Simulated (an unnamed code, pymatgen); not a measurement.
# An unknown phase: cell and symmetry from its lines

Radiation: neutrons of λ = 1.494 Å. One phase. It contains La, Si and Be.

Calculated pattern (pymatgen): kinematic powder neutron diffraction, constant wavelength, bound coherent scattering lengths of natural elements, Lorentz factor 1/(sin² θ cos θ), nuclear scattering alone, isotropic B of 0.31 Å² (La), 0.36 Å² (Si) and 0.53 Å² (Be). Listed are all lines between 10° and 65°, the first 20.

```tsv
2θ (°)	I
12.732	31.6
24.593	13.2
29.802	7.5
32.525	55.1
33.330	50.1
38.857	14.8
39.700	100.0
42.652	71.5
44.554	0.1
44.692	10.8
49.725	3.3
49.851	7.1
52.656	1.9
55.179	39.9
57.284	31.2
59.056	27.8
61.683	17.2
61.902	37.0
63.380	0.1
63.488	5.7
```

Q: What are the crystal system, the lattice parameters and the possible space groups?

A cell with tetragonal axes accounts for every line: 1/d² = (h² + k²)/a² + l²/c². Least squares over the listed lines gives 1/a² = 0.059253 and 1/c² = 0.022031 Å⁻².

| 2θ (°) | 1/d² obs | hkl | 1/d² calc |
| --- | --- | --- | --- |
| 12.732 | 0.02203 | 001 | 0.02203 |
| 24.593 | 0.08128 | 101 | 0.08128 |
| 29.802 | 0.11850 | 110 | 0.11851 |
| 32.525 | 0.14054 | 111 | 0.14054 |
| 33.330 | 0.14738 | 102 | 0.14738 |
| 38.857 | 0.19828 | 003 | 0.19828 |
| 39.700 | 0.20663 | 112 | 0.20663 |
| 42.652 | 0.23702 | 200 | 0.23701 |
| 44.554 | 0.25753 | 103 | 0.25754 |
| 44.692 | 0.25905 | 201 | 0.25904 |
| 49.725 | 0.31679 | 113 | 0.31679 |
| 49.851 | 0.31829 | 211 | 0.31830 |
| 52.656 | 0.35250 | 004 | 0.35250 |
| 55.179 | 0.38439 | 212 | 0.38439 |
| 57.284 | 0.41175 | 104 | 0.41175 |
| 59.056 | 0.43530 | 203 | 0.43530 |
| 61.683 | 0.47101 | 114 | 0.47101 |
| 61.902 | 0.47402 | 220 | 0.47403 |
| 63.380 | 0.49455 | 213 | 0.49455 |
| 63.488 | 0.49606 | 221 | 0.49606 |

Cell: a = 4.1081 Å, c = 6.7372 Å; volume 113.7 Å³.

In the true structure no condition holds for general hkl: the lattice is primitive. Further conditions: hk0: h+k=2n (conditions on zones mark glide planes, those on rows screw axes). Absences alone leave P4/n and P4/nmm; intensities must choose among them.

The lines alone don't give the cell's content. In the model, 2 formula units of LaBeSi fill the cell, 19.0 Å³ a site, density 5.14 g/cm³.

The structure behind the pattern is LaBeSi in P4/nmm (no. 129, origin choice 1):

```csv
site,atom,x,y,z
2c,La,1/2,0,0.6787
2c,Si,1/2,0,0.1856
2a,Be,1/2,1/2,0
```

The structure is made up (other elements in a known structure type) and was relaxed with DFT (PBEsol) in that symmetry; it need not be stable.

Wall times of the underlying runs (LaBeSi), all on 4 threads of Arm Neoverse V1, shared host:

| program | run | level | atoms | k-mesh | cutoff | wall time |
| --- | --- | --- | --- | --- | --- | --- |
| pymatgen | neutron powder pattern | – | – | – | – | 1.8 s |
| unnamed code | cell relaxation | PBEsol | 6 | 7×7×4 | 420 eV | 15 s |

[Logs are printed without paths, hosts, clocks, repeated set-up lines and the standing remarks that a program may print on its own settings, such as how far it seeks lower states.]

[A formula made up here can match a known compound.]
